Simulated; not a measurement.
# What ScAs (model cell, started as CsCl type) distorts into

Which phase does ScAs (model cell, started as CsCl type) fall into along its unstable mode, and how much energy does it gain?

Method: DFT PBE, scalar-relativistic, plane waves, PAW; PAW set soft_1.

The structure was built from a prototype and need not be the compound's stable phase.

## (1) The structure

It takes space group Pm-3m (No. 221, cubic). The conventional cell has a = 3.390 Å, b = 3.390 Å, c = 3.390 Å, α = 90.00°, β = 90.00°, γ = 90.00°. Sc has 8 As at 2.94 Å nearest. Nearest to As lie 8 Sc at 2.94 Å. Farther neighbours are not listed.

Coordinates:

```cif
data_structure
_symmetry_space_group_name_H-M 'Pm-3m'
_symmetry_Int_Tables_number 221
_cell_length_a 3.3902
_cell_length_b 3.3902
_cell_length_c 3.3902
_cell_angle_alpha 90.000
_cell_angle_beta 90.000
_cell_angle_gamma 90.000
_cell_volume 38.97
loop_
_atom_site_label
_atom_site_type_symbol
_atom_site_symmetry_multiplicity
_atom_site_Wyckoff_symbol
_atom_site_fract_x
_atom_site_fract_y
_atom_site_fract_z
_atom_site_occupancy
Sc1 Sc 1 a 0.00000 0.00000 0.00000 1
As1 As 1 b 0.50000 0.50000 0.50000 1
```

## (2) Phonons on a q mesh

The cell comes from relaxations at this level that are not shown. Stability and thermal properties need the whole zone. Linear response on a 4×4×4 q mesh gives force constants as far as a supercell of that size would.

input.yaml

```yaml
crystal:
  lattice:
    - [3.3902362257, 0.0, 0.0]
    - [0.0, 3.3902362257, 0.0]
    - [0.0, 0.0, 3.3902362257]
  atoms:
    - { symbol: Sc, position: [0.0, 0.0, 0.0] }
    - { symbol: As, position: [0.5, 0.5, 0.5] }
kpoints:
  mp_grid: { grid: [12, 12, 12] }
hamiltonian:
  xc: pbe
  pseudopotentials: { kind: paw, paw: { folder: soft_1 } }
scf:
  occupations: { method: methfessel_paxton, width: 0.2 }
output:
  eigenvalues: true
phonons:
  method: dfpt
  qmesh: [4, 4, 4]
  temperatures: { t_max: 1000, t_step: 50 }
  qpath:
    path:
      - [[0.0, 0.0, 0.0], [0.0, 0.5, 0.0], [0.5, 0.5, 0.0], [0.0, 0.0, 0.0], [0.5, 0.5, 0.5], [0.0, 0.5, 0.0]]
      - [[0.5, 0.5, 0.5], [0.5, 0.5, 0.0]]
    npoints: 10
```

On the command line:

```
> dft run input.yaml --threads 4 --pin off --max-ram 10240MiB --backend cpu --events-out ev --progress --plain --runs-dir out
```

Numbers of over 12 decimals in the logs are rounded to 6 here.

Output:

```text
Engine: dft, aarch64-unknown-linux-gnu
Pseudopotentials: kind: paw
Pseudopotential: Sc, paw, valence charge 11, recommended cutoff 420 eV (normal), soft_1/Sc.paw
Pseudopotential: As, paw, valence charge 15, recommended cutoff 420 eV (normal), soft_1/As.paw
Functional definition: PBE
  parameter kappa = 0.804
  parameter beta = 0.066725
  exchange = pbe_x(kappa = kappa, mu = beta*pi^2/3)
  correlation = pbe_c(beta = beta)
Crystal: 2 atoms, lattice volume = 38.966 Å³
Basis set: ecut = 420 eV, 751 PW (Γ), exchange–correlation on 48×48×48 points (8 copies of the dense FFT grid, shifted against one another)
Bands: 17, of which v1, the nominal top of the filled ones, is band 13 counted from 1 (12 counted from 0)
Symmetry: 48 space group operations
k-points: 84 of 1728
Non-local potential: Sc, projectors of the file, l = 0: 3, l = 1: 2, l = 2: 3, l = 3: 1
Non-local potential: As, projectors of the file, l = 0: 2, l = 1: 2, l = 2: 3, l = 3: 1
PAW form: soft (Blöchl's): semilocal exchange-correlation on the pseudo side does not see the compensation charge
PAW one-centre angular grid: Sc, 590 points (default); XC on 64 Gauss nodes
PAW one-centre angular grid: As, 590 points (default); XC on 64 Gauss nodes
Initial density: superposition of atomic densities (chi_scale 0.1, normalization cell, long waves kept (reshape's long-wave potential 0.00 eV rms))
Initial wavefunctions: pseudopotential atomic-orbital guess
Functional: x = pbe(κ = 0.804, μ = 0.219515), c = pbe(β = 0.066725)
SCF iter   1: F=—  HF=-6994.049105 eV  |F-HF|=—  |Δ(HF+E_count)|=         —  Δρ=4.68e-2  dr2=1.43e0  ethr=3.10e-3  ⟨swp⟩=5.0  Hψ=5850  notcnv=0
preconditioner: auto → none  [metal: Δε(μ)=0.005 eV  Ē_g=5.938 eV  σ=0.200 eV  W_gap=0.02  n_scr=6 (ndim 8)  ℏωp=16.8 eV  f_vac=0.000  D(μ)=3.20/eV (n_scr^D=32)  sad-step TF]
SCF iter   2: F=—  HF=-6993.856387 eV  |F-HF|=—  |Δ(HF+E_count)|=   1.93e-1  S|Δr|=    0.00e0  Δρ=2.90e-2  dr2=5.68e-1  ethr=3.10e-3  ⟨swp⟩=2.0  Hψ=2354  notcnv=0
SCF iter   3: F=—  HF=-6993.742599 eV  |F-HF|=—  |Δ(HF+E_count)|=   1.14e-1  S|Δr|=    0.00e0  Δρ=2.91e-3  dr2=3.18e-3  ethr=2.18e-3  ⟨swp⟩=2.4  Hψ=2326  notcnv=0
SCF iter   4: F=—  HF=-6993.737786 eV  |F-HF|=—  |Δ(HF+E_count)|=   4.81e-3  S|Δr|=    0.00e0  Δρ=1.38e-3  dr2=4.96e-4  ethr=1.22e-5  ⟨swp⟩=2.0  Hψ=2636  notcnv=0
SCF iter   5: F=—  HF=-6993.738312 eV  |F-HF|=—  |Δ(HF+E_count)|=   5.26e-4  S|Δr|=    0.00e0  Δρ=5.05e-4  dr2=8.43e-5  ethr=1.91e-6  ⟨swp⟩=3.0  Hψ=2838  notcnv=0
SCF iter   6: F=—  HF=-6993.738270 eV  |F-HF|=—  |Δ(HF+E_count)|=   4.16e-5  S|Δr|=    0.00e0  Δρ=1.02e-4  dr2=2.69e-6  ethr=3.24e-7  ⟨swp⟩=2.0  Hψ=2540  notcnv=0
SCF iter   7: F=—  HF=-6993.738272 eV  |F-HF|=—  |Δ(HF+E_count)|=   2.00e-6  S|Δr|=    0.00e0  Δρ=8.46e-6  dr2=1.71e-8  ethr=1.04e-8  ⟨swp⟩=2.9  Hψ=2697  notcnv=0
SCF iter   8: F=—  HF=-6993.738272 eV  |F-HF|=—  |Δ(HF+E_count)|=   1.44e-9  S|Δr|=    0.00e0  Δρ=5.88e-7  dr2=1.06e-10  ethr=6.57e-11  ⟨swp⟩=2.9  Hψ=2648  notcnv=0
SCF iter   9: F=-6993.738272 eV  HF=-6993.738272 eV  |F-HF|=9.09e-13  |Δ(HF+E_count)|=  8.37e-11  S|Δr|=    0.00e0  Δρ=2.74e-8  dr2=1.99e-13  ethr=1.00e-12  ⟨swp⟩=5.1  Hψ=6054  notcnv=0
the search or the solves at the SCF's close seem to have found levels that the self-consistency loop had missed (the run counts 1). By its estimate they hold under 1e-12 electrons; where the run keeps them, the occupations were computed again with them
SCF 1 converged in 9 iterations: F = -6993.738272 eV  dr2 = 1.99e-13
  greatest PAW one-centre occupation: 0.999 electrons in one spin orbital (limit 2), on the As atom at site 1 (counted from 0), in its partial waves of l = 2
Initial density: read from a saved state, or passed on in memory by an earlier SCF of this step, an earlier step, the calling program or the single point that the run made first
iter 1 solved again at ethr=1.95e-8 eV; its pass at ethr=3.10e-3 eV (dr2=5.08e-6 eV) is discarded
SCF iter   1: F=—  HF=-6993.738271 eV  |F-HF|=—  |Δ(HF+E_count)|=         —  Δρ=3.39e-7  dr2=2.12e-11  ethr=1.95e-8  ⟨swp⟩=2.9  Hψ=9774  notcnv=0
eigensolver tolerance schedule: the retry pair's looser diagonalisation over-reported the residual by 240026.83 of it (diagonalisation noise at an unbounded share of the residual, at the tolerance the schedule requests for it); recorded, not acted on — ethr = c·dr2/N_el stays at c = 1.0e-1
preconditioner: auto → none  [metal: Δε(μ)=0.032 eV  Ē_g=6.451 eV  σ=0.200 eV  W_gap=0.14  n_scr=6 (ndim 8)  ℏωp=16.8 eV  f_vac=0.000  D(μ)=1.79/eV (n_scr^D=18)]
SCF iter   2: F=—  HF=-6993.738272 eV  |F-HF|=—  |Δ(HF+E_count)|=   1.16e-6  S|Δr|=    0.00e0  Δρ=2.34e-7  dr2=1.26e-11  ethr=1.00e-12  ⟨swp⟩=2.8  Hψ=2831  notcnv=0
SCF iter   3: F=-6993.738272 eV  HF=-6993.738272 eV  |F-HF|=7.28e-12  |Δ(HF+E_count)|=  3.64e-12  S|Δr|=    0.00e0  Δρ=1.29e-7  dr2=3.55e-12  ethr=1.00e-12  ⟨swp⟩=2.5  Hψ=3226  notcnv=0
SCF 2 converged in 3 iterations: F = -6993.738272 eV  dr2 = 3.55e-12
phonons: the bands overlap, so this run is a metal and interpolates without the dipole-dipole term. If the crystal is really an insulator or semiconductor, its LO-TO splitting is missing
NSCF: frozen V_eff on 84 k-points
NSCF: frozen V_eff on 196 k-points
DFPT response loops at q = (0, 0, 0) (fractional): preconditioner auto → Kerker (q_TF=auto, 2.550 Å⁻¹) (partly filled bands, converged f_vac=0.000); β = 1.00, the filter's whole step (`scf.mixing.beta` (0.50) is not read by the response loops under this deck's `scf.mixing.preconditioner`; to damp them name `kerker` or `kerker_dos`, under which they read `scf.mixing.beta`, and type it under 1.00, their step now; both keys bind the ground state too); Broyden in place of MSR1
NSCF: frozen V_eff on 1176 k-points
DFPT response loops at q = (0, 0, 0.25) (fractional): mixed as the last ones told, above
NSCF: frozen V_eff on 686 k-points
DFPT response loops at q = (0, 0, -0.5) (fractional): mixed as the last ones told, above
NSCF: frozen V_eff on 2016 k-points
DFPT response loops at q = (0, 0.25, 0.25) (fractional): mixed as the last ones told, above
NSCF: frozen V_eff on 1176 k-points
DFPT response loops at q = (0, 0.25, -0.5) (fractional): mixed as the last ones told, above
NSCF: frozen V_eff on 686 k-points
DFPT response loops at q = (0, -0.5, -0.5) (fractional): mixed as the last ones told, above
NSCF: frozen V_eff on 1872 k-points
DFPT response loops at q = (0.25, 0.25, 0.25) (fractional): mixed as the last ones told, above
NSCF: frozen V_eff on 2016 k-points
DFPT response loops at q = (0.25, 0.25, -0.5) (fractional): mixed as the last ones told, above
NSCF: frozen V_eff on 1176 k-points
DFPT response loops at q = (0.25, -0.5, -0.5) (fractional): mixed as the last ones told, above
NSCF: frozen V_eff on 392 k-points
DFPT response loops at q = (-0.5, -0.5, -0.5) (fractional): mixed as the last ones told, above
SCF converged after 9 iterations
Stability not checked: this state was not tested for a lower state beside it, because cold or Methfessel-Paxton smearing, or corrected tetrahedra, fill the levels in a way that the test cannot read (fill_not_monotonic; see scf.lower_state_search)
Free energy (F): -6993.738272 eV
Harris-Foulkes:  -6993.738272 eV  (|F-HF|=9.09e-13)
Internal energy: -6993.739837 eV  (E = F + TS)
E sigma→0 (E₀):  -6993.738664 eV
Entropy (-TS):   0.001565 eV (0.783 meV/atom)
Fermi energy:    11.942920 eV
--- Per-component energies (eV) ---
  E_band       = -347.852992
  E_kinetic    = 306.360574
  E_local      = -2544.623522  (includes V_loc(G=0)·N_el)
  E_nonlocal   = -250.652877
  E_hartree    = 1303.693463
  E_xc         = -157.453402
  E_vxc        = -180.915714  (∫ρ·V_xc dr)
  E_paw        = -3004.211859  (= ΣΔE_a)
  E_vpaw       = -285.408410  (= ΣTr[D̂ρ^β])
  E_aug_tail   = 0.000047  (compensation charges beyond the density's cutoff)
  E_ewald      = -2646.852261
  E_smearing   = 0.001565  (= −TS)
  E_closure    = -0.000000  (closes the sum)
  Σ components = -6993.738272   (vs F -6993.738272, Δ=0.00e0)
--- Band table (eV; the first three rows and the last of 84) ---
  k-point 0: bands = [... 9 lower, -0.4392, 11.2674, 11.2674, 12.3125, 12.3125, 12.3125, 14.3139, 14.3139]
  k-point 1: bands = [... 9 lower, -0.3642, 10.6998, 11.3103, 12.1928, 12.1928, 12.4652, 14.3250, 14.4899]
  k-point 2: bands = [... 9 lower, -0.1469, 9.5309, 11.4324, 11.9256, 11.9256, 12.8491, 14.3555, 14.9295]
  k-point 83: bands = [... 9 lower, 3.2478, 7.7583, 7.7583, 7.7583, 15.0178, 15.0178, 15.0178, 15.2683]
--- Phonons (Γ-DFPT): 2 representative perturbations + reference (Σ response iterations 6) ---
  ASR residual: 1.250e-5 → 0.000e0 eV/Å²; symmetrization residual: 2.035e-6 eV/Å²
  ASR residual per site (eV/Å²): 1.25e-5 3.73e-6
  Γ frequencies (cm⁻¹): 0.00 0.00 0.00 116.77 116.77 116.77
--- Phonons (arbitrary-q DFPT): 10 irreducible q on the 4×4×4 mesh ---
  q = [0.0000, 0.0000, 0.0000] (star 1, of the zone-centre solve; hermiticity 2.89e-6, symmetrization 3.55e-11): -0.00 -0.00 0.00 116.77 116.77 116.77
  q = [0.0000, 0.0000, 0.2500] (star 6, 4 solved perturbations in 1848 linear systems a pass and spin channel, the states on 588 of 1728 k-point pairs; hermiticity 1.04e-6, symmetrization 2.09e-12): -94.59 -94.59 86.82 86.82 119.13 151.48
  q = [0.0000, 0.0000, -0.5000] (star 3, 4 solved perturbations in 1078 linear systems a pass and spin channel, the states on 343 of 1728 k-point pairs; hermiticity 1.07e-8, symmetrization 5.76e-9): -139.42 -139.42 51.98 51.98 158.23 192.89
  q = [0.0000, 0.2500, 0.2500] (star 12, 4 solved perturbations in 3108 linear systems a pass and spin channel, the states on 1008 of 1728 k-point pairs; hermiticity 4.14e-7, symmetrization 4.26e-13): -97.35 84.62 88.73 98.66 120.75 172.13
  q = [0.0000, 0.2500, -0.5000] (star 12, 6 solved perturbations on 588 of 1728 k-point pairs; hermiticity 6.76e-7, symmetrization 5.73e-8): -103.44 27.87 89.01 103.07 153.55 200.51
  q = [0.0000, -0.5000, -0.5000] (star 3, 4 solved perturbations in 1078 linear systems a pass and spin channel, the states on 343 of 1728 k-point pairs; hermiticity 6.27e-7, symmetrization 1.45e-11): -138.86 -104.26 79.62 79.62 199.39 199.39
  q = [0.2500, 0.2500, 0.2500] (star 8, 2 solved perturbations on 936 of 1728 k-point pairs; hermiticity 1.00e-7, symmetrization 8.51e-12): 75.82 75.82 101.54 137.63 145.54 145.54
  q = [0.2500, 0.2500, -0.5000] (star 12, 4 solved perturbations in 3108 linear systems a pass and spin channel, the states on 1008 of 1728 k-point pairs; hermiticity 9.19e-7, symmetrization 2.63e-8): 68.41 78.72 100.41 111.86 154.73 199.72
  q = [0.2500, -0.5000, -0.5000] (star 6, 4 solved perturbations in 1848 linear systems a pass and spin channel, the states on 588 of 1728 k-point pairs; hermiticity 4.87e-7, symmetrization 2.87e-9): 70.58 105.85 105.85 115.17 189.45 189.45
  q = [-0.5000, -0.5000, -0.5000] (star 1, 2 solved perturbations on 196 of 1728 k-point pairs; hermiticity 3.96e-10, symmetrization 1.98e-10): 114.85 114.85 114.85 174.89 174.89 174.89
  sum rule: each row above includes the acoustic sum rule's correction from the zone centre's row sums; it moved no ω² by more than (0.27 cm⁻¹)²
  mesh force constants: q→R imaginary residual 2.79e-18; ASR residual 1.250e-5 → 0.000e0 eV/Å²; symmetrization residual 2.665e-15 eV/Å²
  interpolated dispersion: 62 rows × 6 modes
  density of states and harmonic sums: on the 20×20×20 q-mesh, interpolated from the force constants of a 4×4×4 supercell (no non-analytic term)
  largest difference from the sums on the solved wave vectors: F 5.67e-2 eV, S 8.28e-5 and C_V 2.61e-5 eV/K
  zero-point energy: 0.036722 eV/cell   skipped modes (ω ≤ 0): 320, of them read as no rigid motion or as one in doubt: 317 (1.099e0 modes/cell left out, lowest -139.42 cm⁻¹)   left out of the sums: 1.83e-1 of the cell's modes: C_V's classical limit lies that fraction below 3 k_B per atom; for a crystal, a wire or a layer, F and S can be off by more, and a phonons.interpolated_qmesh denser along its periods is the remedy for the sampling
```

Elapsed: 3.6 min, on 4 threads of Arm Neoverse V2, shared host; peak memory 1.9 GiB.

The column dr2 measures how far the density is from self-consistency, as an energy; F and HF (Harris–Foulkes) agree once it is small.

Numbers from this step:

| Item | Value |
| --- | --- |
| volume per atom | 19.48 Å³ |
| gap on the k-mesh | 0 eV |
| sum-rule residual before enforcement | 1.25e-5 eV/Å² |
| lowest frequency on the path | -139.4 cm⁻¹ |
| point group | m-3m |
| highest frequency on the path or at a solved wavevector | 201.6 cm⁻¹ |
| highest optical mode at the zone centre (no LO-TO term) | 116.8 cm⁻¹ |
| lowest optical zone-centre mode | 116.8 cm⁻¹ |
| lowest mode on the q mesh (acoustic modes at Γ apart) | -139.4 cm⁻¹ |

Frequencies (cm⁻¹) solved at each irreducible wavevector; negative means imaginary. Frequencies by wavevector, by row:

```
q in reciprocal lattice units  star  mode 1  mode 2  mode 3  mode 4  mode 5  mode 6
                        0 0 0     1       0       0       0   116.8   116.8   116.8
                     0 0 0.25     6   -94.6   -94.6    86.8    86.8   119.1   151.5
                     0 0 -0.5     3  -139.4  -139.4      52      52   158.2   192.9
                  0 0.25 0.25    12   -97.3    84.6    88.7    98.7   120.8   172.1
                  0 0.25 -0.5    12  -103.4    27.9      89   103.1   153.6   200.5
                  0 -0.5 -0.5     3  -138.9  -104.3    79.6    79.6   199.4   199.4
               0.25 0.25 0.25     8    75.8    75.8   101.5   137.6   145.5   145.5
               0.25 0.25 -0.5    12    68.4    78.7   100.4   111.9   154.7   199.7
               0.25 -0.5 -0.5     6    70.6   105.8   105.8   115.2   189.4   189.4
               -0.5 -0.5 -0.5     1   114.8   114.8   114.8   174.9   174.9   174.9
```

Interpolated from a 4×4×4 q mesh. The phonon branches at the labelled points (cm⁻¹):

```
    point  branch 1  branch 2  branch 3  branch 4  branch 5  branch 6
        Γ         0         0         0       117       117       117
  halfway       -95       -95        87        87       119       152
        X      -139      -139        52        52       158       193
  halfway      -103        28        89       103       154       200
        M      -139      -104        80        80       199       199
  halfway       -97        85        89        99       121       172
        Γ         0         0         0       117       117       117
  halfway        76        76       102       138       146       146
        R       115       115       115       175       175       175
  halfway        68        79       100       112       155       200
        X      -139      -139        52        52       158       193
jump to R       115       115       115       175       175       175
  halfway        71       106       106       115       190       190
        M      -139      -104        80        80       199       199
```

The phonon branches as a text plot (rows in cm⁻¹):

```
    194 |      ************                       ********   ****
    180 |     *      *   * **              ********       ***
    166 |    *      *     *  *           ** **  ** *      *
    152 |   * ******          *         ****        ****** *
    138 |  * *             **  *     ****         *         *
    123 |** *              **** *****            *
    109 |***        **    *    *** *****   **********     ****
     95 |           ***  *******       *****      * **      * *
     81 |  ***    **  ***    **         *          ** **       **
     67 |     *   *        ** **                    *****    *
     52 | *    *** *                   *                **
     38 |                      **    **
     24 |*                       *  *                 *
     10 |                          *
     -4 |                         **                          *
    -19 |*                *      *  *                *
    -33 | *
    -47 |                       *
    -61 |  *        *
    -75 |         *            *                               *
    -90 |   *        *   *    *                       **      *
   -104 |    *      **********                                  *
   -118 |     *   **  *                                *       *
   -132 |      ***     **                               **      *
         Γ      X      M          Γ            R        X|R     M
```

Symmetry leaves 10 wavevectors to solve. The lowest mode among them, the acoustic zeros apart, lies at q = (0, 0, -0.5) and is imaginary, 139.4i cm⁻¹, so the energy falls along it.

## (3) The mode frozen in, largest atomic shift 0 Å

The mode followed lies at q = (0, -0.5, -0.5) with frequency 138.9i cm⁻¹, one of the unstable modes though not the softest. At small amplitude the distorted cell has space group no. 129 by a symmetry search on the positions. The undistorted cell that holds it gives the zero of energy on the same k mesh.

System of this step: ScAs (model cell, started as CsCl type). Symmetry: Pm-3m, No. 221, cubic system. The conventional cell has a = 3.390 Å, b = 3.390 Å, c = 3.390 Å, α = 90.00°, β = 90.00°, γ = 90.00°. Sc has 8 As at 2.94 Å nearest. Nearest to As lie 8 Sc at 2.94 Å. Farther neighbours are not listed.

input.yaml, the sections that differ from step 2:

```yaml
crystal:
  lattice:
    - [-3.3902362257, 0.0, 0.0]
    - [0.0, -3.3902362257, -3.3902362257]
    - [0.0, -3.3902362257, 3.3902362257]
  atoms:
    - { symbol: Sc, position: [0.0, 0.5, 0.5] }
    - { symbol: Sc, position: [0.0, 0.0, 0.0] }
    - { symbol: As, position: [0.5, 0.0, 0.5] }
    - { symbol: As, position: [0.5, 0.5, 0.0] }
kpoints:
  mp_grid: { grid: [12, 10, 10] }
output:
  forces: true
  stress: true
  eigenvalues: true
# hamiltonian, scf: as in step 2
# phonons: removed
```

Output:

```text
[...]
Crystal: 4 atoms, lattice volume = 77.933 Å³
Basis set: ecut = 420 eV, 1519 PW (Γ), exchange–correlation on 48×72×72 points (8 copies of the dense FFT grid, shifted against one another)
Bands: 32, of which v1, the nominal top of the filled ones, is band 26 counted from 1 (25 counted from 0)
Symmetry: 32 space group operations
[...]
k-points: 147 of 1200
[...]
k-point 0: bands = [... 22 lower, 11.1478, 11.2646, 11.2656, 12.3130, 12.3142, 12.3142, 13.2722, 13.2722, ... 2 higher]
  k-point 1: bands = [... 22 lower, 10.9911, 11.1421, 11.3178, 12.0915, 12.2276, 12.5803, 12.9713, 13.2954, ... 2 higher]
  k-point 2: bands = [... 22 lower, 10.4946, 10.6109, 11.6967, 11.9446, 12.0478, 12.5404, 13.0524, 13.3633, ... 2 higher]
  k-point 146: bands = [... 22 lower, 8.1070, 8.1070, 11.1451, 11.1451, 13.2709, 13.2709, 13.2725, 13.2725, ... 2 higher]
[key lines of the parts left out:]
SCF converged after 8 iterations
Free energy (F): -13987.480496 eV
Fermi energy:    11.941862 eV
P = ⅓ Tr σ = -0.0003 GPa (-0.003 kbar)
```

It took 4 s on 4 threads; peak memory 0.57 GiB; 15 s of CPU time.

This step gave:

```
pressure                         : -3.14e-4 GPa
energy from the undistorted cell : 0 meV/atom
```

The run ends at a pressure of 0.00 GPa.

[end of part 1 of 3]

[Logs are printed without paths, hosts, clocks, repeated set-up lines and the standing remarks that a program may print on its own settings, such as how far it seeks lower states.]

[Hosts, paths, dates, database ids (printed as entryN), source tags and the programs' standing remarks are cut or masked in the printed files.]
